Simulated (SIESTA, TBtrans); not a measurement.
# Green-function transport: 17 atomic layers of InAs(001), As-terminated, between Mo(100) leads (relaxed at zero bias, lead layers held), part 3 of 3

A study of how the conductance of 17 atomic layers of InAs(001), As-terminated, between Mo(100) leads (relaxed at zero bias, lead layers held) changes with the level of theory. The current runs along the third cell vector; the first and last atoms are layers of the leads.

SIESTA 5.4.2 and TBtrans 5.4.2; PBE, numerical atomic orbitals (DZP), PseudoDojo norm-conserving files converted to PSML; other levels are named step by step (the session's first sound run).

So far, conductance (G₀): step 5 (transmission at zero bias, case PBE, DZP, periodic) 0.0278. Also open channels of the lead: step 5 3.32.

### 6. The junction at zero bias, case basis SZP

This step: PBE, numerical atomic orbitals (SZP), PseudoDojo norm-conserving files converted to PSML; periodic run of the junction (SIESTA 5.4.2).

Changed here: basis SZP. A smaller basis is cheaper as a rule and a larger one more complete; the conductance shows what that is worth. The electrode was run again at this level first.

File DEV.fdf:

```
SystemLabel DEV
NumberOfAtoms 43
NumberOfSpecies 3
%block ChemicalSpeciesLabel
  1 42 Mo
  2 33 As
  3 49 In
%endblock ChemicalSpeciesLabel
LatticeConstant 1.0 Ang
%block LatticeVectors
  4.468915 0.000000 0.000000
  0.000000 4.468915 0.000000
  0.000000 0.000000 46.659815
%endblock LatticeVectors
AtomicCoordinatesFormat Ang
%block AtomicCoordinatesAndAtomicSpecies
  0.000000 0.000000 0.790000 1
  2.234457 2.234457 0.790000 1
  2.234457 0.000000 2.370000 1
  0.000000 2.234457 2.370000 1
  0.000000 0.000000 3.950000 1
  2.234457 2.234457 3.950000 1
  2.234457 0.000000 5.530000 1
  0.000000 2.234457 5.530000 1
  -0.000000 -0.000001 7.093994 1
  2.234457 2.234457 7.152163 1
  2.234457 -0.000001 8.640844 1
  -0.000000 2.234457 8.593872 1
  0.000001 -0.000000 10.018817 2
  2.234457 -0.000000 11.893746 3
  2.234458 2.234457 13.442475 2
  -0.000000 2.234457 14.993212 3
  -0.000000 -0.000000 16.495108 2
  2.234457 -0.000000 18.008969 3
  2.234457 2.234457 19.516582 2
  -0.000000 2.234457 21.032444 3
  -0.000000 -0.000000 22.551544 2
  2.234457 -0.000000 24.064831 3
  2.234457 2.234457 25.585747 2
  -0.000000 2.234457 27.087334 3
  -0.000000 -0.000000 28.606591 2
  2.234457 -0.000000 30.101295 3
  2.234457 2.234457 31.656066 2
  -0.000000 2.234457 33.198725 3
  -0.000001 -0.000000 35.076991 2
  2.234457 -0.000001 36.498386 1
  -0.000001 2.234457 36.457307 1
  -0.000001 -0.000001 37.997346 1
  2.234457 2.234457 37.934537 1
  2.234456 -0.000001 39.584603 1
  0.000003 2.234460 39.595222 1
  0.000000 0.000000 41.129815 1
  2.234457 2.234457 41.129815 1
  2.234457 0.000000 42.709815 1
  0.000000 2.234457 42.709815 1
  0.000000 0.000000 44.289815 1
  2.234457 2.234457 44.289815 1
  2.234457 0.000000 45.869815 1
  0.000000 2.234457 45.869815 1
%endblock AtomicCoordinatesAndAtomicSpecies
XC.Functional GGA
XC.Authors PBE
PAO.BasisSize SZP
PAO.EnergyShift 0.01 Ry
PAO.SplitNorm 0.15
Mesh.Cutoff 300 Ry
ElectronicTemperature 300 K
Spin non-polarized
MaxSCFIterations 200
SCF.MustConverge true
SCF.DM.Tolerance 0.0001
SCF.H.Tolerance 0.001 eV
SCF.Mixer.Method Pulay
SCF.Mixer.Weight 0.05
SCF.Mixer.History 10
WriteMullikenPop 1
%block kgrid.MonkhorstPack
  6 0 0 0.0
  0 6 0 0.0
  0 0 2 0.0
%endblock kgrid.MonkhorstPack
%block TS.Elecs
  Left
  Right
%endblock TS.Elecs
%block TS.Elec.Left
  HS ELEC.TSHS
  DM-init bulk
  chemical-potential Left
  semi-inf-direction -A3
  electrode-position 1
  bulk true
  Eta 0.0001 eV
  Out-of-core true
  tbt.Out-of-core false
%endblock TS.Elec.Left
%block TS.Elec.Right
  HS ELEC.TSHS
  DM-init bulk
  chemical-potential Right
  semi-inf-direction +A3
  electrode-position end -1
  bulk true
  Eta 0.0001 eV
  Out-of-core true
  tbt.Out-of-core false
%endblock TS.Elec.Right
%block TS.ChemPots
  Left
  Right
%endblock TS.ChemPots
%block TS.ChemPot.Left
  mu V/2
  contour.eq
    begin
      C-Left
      T-Left
    end
%endblock TS.ChemPot.Left
%block TS.Contour.C-Left
  part circle
  from -80.0 eV + V/2 to -10 kT + V/2
  points 40
  method g-legendre
%endblock TS.Contour.C-Left
%block TS.Contour.T-Left
  part tail
  from prev to inf
  points 10
  method g-fermi
%endblock TS.Contour.T-Left
%block TS.ChemPot.Right
  mu -V/2
  contour.eq
    begin
      C-Right
      T-Right
    end
%endblock TS.ChemPot.Right
%block TS.Contour.C-Right
  part circle
  from -80.0 eV - V/2 to -10 kT - V/2
  points 40
  method g-legendre
%endblock TS.Contour.C-Right
%block TS.Contour.T-Right
  part tail
  from prev to inf
  points 10
  method g-fermi
%endblock TS.Contour.T-Right
TS.Elecs.Neglect.Principal true
TS.Contours.Eq.Pole 2.5 eV
%block TS.Contours.nEq
  neq
%endblock TS.Contours.nEq
%block TS.Contour.nEq.neq
  part line
  from -|V|/2 - 5 kT to |V|/2 + 5 kT
  delta 0.02 eV
  method mid-rule
%endblock TS.Contour.nEq.neq
Diag.ParallelOverK true
SaveElectrostaticPotential true
DM.UseSaveDM true
SolutionMethod diagon
TS.HS.Save true
```

Started as:

```sh
$ OMP_NUM_THREADS=1 mpirun -n 4 siesta DEV.fdf > szp.scf0.out
```

The program printed:

```text
[...]
initatomlists: Number of atoms, orbitals, and projectors:     43   576   774
siesta: k-grid: Number of k-points = 46
Attempting to read DM from file... Failed...
InitMesh: MESH = 48 x 48 x 500 = 1152000
[...]
iscf     Eharris(eV)        E_KS(eV)     FreeEng(eV)     dDmax    Ef(eV) dHmax(eV)
[...]
scf:   27   -90117.578588   -90117.578586   -90117.620453  0.000039 -3.525357  0.001933
   scf:   28   -90117.578586   -90117.578586   -90117.620454  0.000021 -3.525359  0.001686
   scf:   29   -90117.578588   -90117.578587   -90117.620454  0.000031 -3.525329  0.001426
   scf:   30   -90117.578588   -90117.578587   -90117.620455  0.000053 -3.525338  0.000910
[...]
SCF Convergence by DM+H criterion
max |DM_out - DM_in|         :     0.0000532758
max |H_out - H_in|      (eV) :     0.0009097064
SCF cycle converged after 30 iterations
siesta:         Total =  -90117.578587
siesta:         Fermi =      -3.525338
Job completed
```

Elapsed: 5.6 min, on 4 MPI ranks of Arm Neoverse V2, shared host; peak memory 1.6 GiB.

This step gave:

```yaml
free_energy: -90117.6205 eV
fermi_energy: -3.525 eV
orbitals: 576
lead_step: 0.004193 eV
```

Counted from each run's Fermi level, the end layer's on-site energies lie 0.0042 eV from those of the bulk electrode, a small step on average. The largest force on an atom between the electrode layers is 0.55 eV/Å.

### 7. Transmission at zero bias, case basis SZP

This step: PBE, numerical atomic orbitals (SZP), PseudoDojo norm-conserving files converted to PSML; Hamiltonian of the periodic cell between leads' self-energies (TBtrans 5.4.2).

File TBT.fdf:

```
TS.Voltage 0 eV
TBT.HS DEV.TSHS
%block TBT.k
  12 0 0 0.0
  0 12 0 0.0
  0 0 1 0.0
%endblock TBT.k
%block TBT.Contour.line
  from -1.02 eV to 1.02 eV
  delta 0.04 eV
  method mid-rule
%endblock TBT.Contour.line
TBT.T.Bulk true
TBT.DOS.Gf true
TBT.T.Eig 0
TBT.Elecs.Eta 0.0001 eV
%include DEV.fdf
```

Started as:

```sh
$ OMP_NUM_THREADS=1 mpirun -n 4 tbtrans TBT.fdf > szp.tbt0.out
```

The program printed:

```text
[set-up: chosen lines alone; mixer, timer, moment and ruler lines and repeats of a warning are left out throughout]
                           *  WELCOME TO TBtrans  *
reinit: Reading from file TBT.fdf
reinit: System Label: DEV
tbt: Number of transport k-points = 74
tbt: Electronic temperature (reference)             =  300.0000 K
tbt: No applied bias
tbt:           >> Electrodes <<
tbt: >> Left
tbt:   Chemical shift                               =    0.000000 eV
tbt:   Electronic temperature                       =  300.000000 K
[...]
Overlap          :  S(85,5207)|@R=2 = -0.528E-11
 Right principal cell is extending out with 128 elements:
    Atom 1 connects with atom 7
    Orbital 7 connects with orbital 85
    Hamiltonian value: |H(7,7885)|@R=-2 =  0.431E-06 eV
    Overlap          :  S(7,7885)|@R=-2 = -0.528E-11
Region (27): [A]-device
  [ 9 -- 35 ]
  [ 1 -- 8 ]
  [ 9 -- 14 ]
  [ 36 -- 43 ]
  [ 28 -- 35 ]
Region (5): [TRI] device region
tbt: [memory] sum of electrode and sparse: 12.377 MB
tbt: Estimated file size of DEV.TBT.nc: 8.345 MB
[...]
Currents (ensure entire Fermi function window):
Left -> Right, V [V] / I [A]:  0.00000     V /  0.00000     A
Left -> Right, V [V] / P [W]:  0.00000     V /  0.00000     W
```

It took 2 min on 4 MPI ranks; peak memory 0.23 GiB.

Numbers from this step:

```yaml
transmission_at_the_fermi_level: 0.02708
conductance: 0.02412 G₀
conductance_per_area: 9.36e12 S/m²
```

One spin. Table of transmission by energy, zero at the Fermi level:

| energy (eV) | transmission |
| --- | --- |
| -1.000 | 0.0335 |
| -0.960 | 0.0244 |
| -0.920 | 0.0426 |
| -0.880 | 0.00522 |
| -0.840 | 0.00274 |
| -0.800 | 0.0197 |
| -0.720 | 0.00891 |
| -0.680 | 0.00206 |
| -0.640 | 0.00320 |
| -0.560 | 0.00104 |
| -0.520 | 9.0e-4 |
| -0.440 | 6.8e-4 |
| -0.400 | 0.0124 |
| -0.360 | 0.00348 |
| -0.280 | 0.00255 |
| -0.240 | 0.00234 |
| -0.200 | 0.00359 |
| -0.120 | 0.0385 |
| -0.080 | 0.0297 |
| -0.040 | 0.0346 |
| 0.000 | 0.0271 |
| 0.040 | 0.0143 |
| 0.080 | 0.0104 |
| 0.120 | 0.00598 |
| 0.200 | 0.00249 |
| 0.240 | 0.00183 |
| 0.280 | 0.00753 |
| 0.360 | 0.0152 |
| 0.400 | 0.0234 |
| 0.440 | 0.0295 |
| 0.520 | 0.0393 |
| 0.560 | 0.0820 |
| 0.640 | 0.0618 |
| 0.680 | 0.121 |
| 0.720 | 0.137 |
| 0.800 | 0.137 |
| 0.840 | 0.177 |
| 0.880 | 0.243 |
| 0.960 | 0.283 |
| 1.000 | 0.319 |

The conductance is 0.0241 G0, 13 % under that of the case PBE, DZP, periodic. That is a thermal mean; T at the Fermi level itself gives 0.0271 G0, and T(E) is not smooth near it. Per area that is a resistance of 0.107 Ω µm².

### 8. Levels compared

This step: transmission of one junction over levels of basis, functional and code, with cost (SIESTA post-processed).

The levels are set side by side. They share one geometry, unless a row names other leads, so they differ by the settings that each row names.

Times from shared hosts. Ladder, by row:

| level | program | T at E_F, sum over listed spins | conductance (G0) | r.m.s. of T(E) from the first row | core-minutes, all zero-bias steps |
| --- | --- | --- | --- | --- | --- |
| PBE, DZP, periodic | TBtrans | 0.03359 | 0.02779 | 0 | 77.92 |
| basis SZP | TBtrans | 0.02708 | 0.02412 | 0.01138 | 31.55 |

1e-10 stands for smaller values and for energies where a level's lead has no channel. The transmission by energy, zero at the Fermi level:

| energy (eV) | PBE, DZP, periodic | basis SZP |
| --- | --- | --- |
| -1.000 | 0.0313 | 0.0335 |
| -0.920 | 0.0309 | 0.0426 |
| -0.880 | 0.0455 | 0.00522 |
| -0.800 | 0.00483 | 0.0197 |
| -0.720 | 0.0201 | 0.00891 |
| -0.640 | 0.00263 | 0.00320 |
| -0.600 | 0.00375 | 0.00313 |
| -0.520 | 0.00154 | 9.0e-4 |
| -0.440 | 7.2e-4 | 6.8e-4 |
| -0.360 | 0.00617 | 0.00348 |
| -0.320 | 0.00525 | 0.00577 |
| -0.240 | 0.00240 | 0.00234 |
| -0.160 | 0.00932 | 0.00781 |
| -0.120 | 0.0291 | 0.0385 |
| -0.040 | 0.0421 | 0.0346 |
| 0.000 | 0.0336 | 0.0271 |
| 0.040 | 0.0126 | 0.0143 |
| 0.120 | 0.00629 | 0.00598 |
| 0.160 | 0.00389 | 0.00316 |
| 0.240 | 0.00199 | 0.00183 |
| 0.320 | 0.0149 | 0.0140 |
| 0.360 | 0.0234 | 0.0152 |
| 0.440 | 0.0401 | 0.0295 |
| 0.520 | 0.0477 | 0.0393 |
| 0.560 | 0.0769 | 0.0820 |
| 0.600 | 0.0495 | 0.0470 |
| 0.640 | 0.0801 | 0.0618 |
| 0.720 | 0.142 | 0.137 |
| 0.800 | 0.153 | 0.137 |
| 0.880 | 0.245 | 0.243 |
| 0.920 | 0.253 | 0.248 |
| 1.000 | 0.311 | 0.319 |

### 9. Summary of results

```yaml
conductance_pbe_dzp_periodic: 0.0278 G₀
conductance_basis_szp: 0.0241 G₀
largest_force_component_left_on_a_free_atom_in_the_relaxation_shown_at_its_settings: 0.0730 eV/Å
```

In words: The conductance is 0.0278 G0 by PBE, DZP, periodic and spans 0.0241 (basis SZP) to 0.0278 G0 (PBE, DZP, periodic) over the 2 levels of the ladder counted here; side tests aren't counted. So the choice matters moderately. In the case PBE, DZP, periodic the junction passes 0.84 % of what the lead's channels allow. Among rungs that give a conductance the cost spans 32 to 78 core-minutes on shared hosts, where costs within about 30 % count as alike and the number of cycles enters too; no other level comes within 10 % of the conductance by PBE, DZP, periodic. In the case PBE, DZP, periodic T(E) doesn't run one way near the Fermi level; it lies from 0.0094 to 0.042 within 0.08 eV. The transverse mesh and the energy step were not refined, so the conductance is not shown to be converged. The barrier is strained to the lead's lattice, with one termination and registry; semilocal functionals give it too small a gap. Of the session's 8 records, 1 is not shown: repeated electrode runs and relaxations, cycles of the same form as earlier ones, some side tests of settings, or summaries that rest on unsound runs.

[Logs are printed without paths, hosts, clocks, repeated set-up lines and the standing remarks that a program may print on its own settings, such as how far it seeks lower states.]

[Hosts, paths, dates, database ids (printed as entryN), source tags and the programs' standing remarks are cut or masked in the printed files.]

[The hand estimate by Mott's formula is printed only where it lies within 25 % of the full integral.]
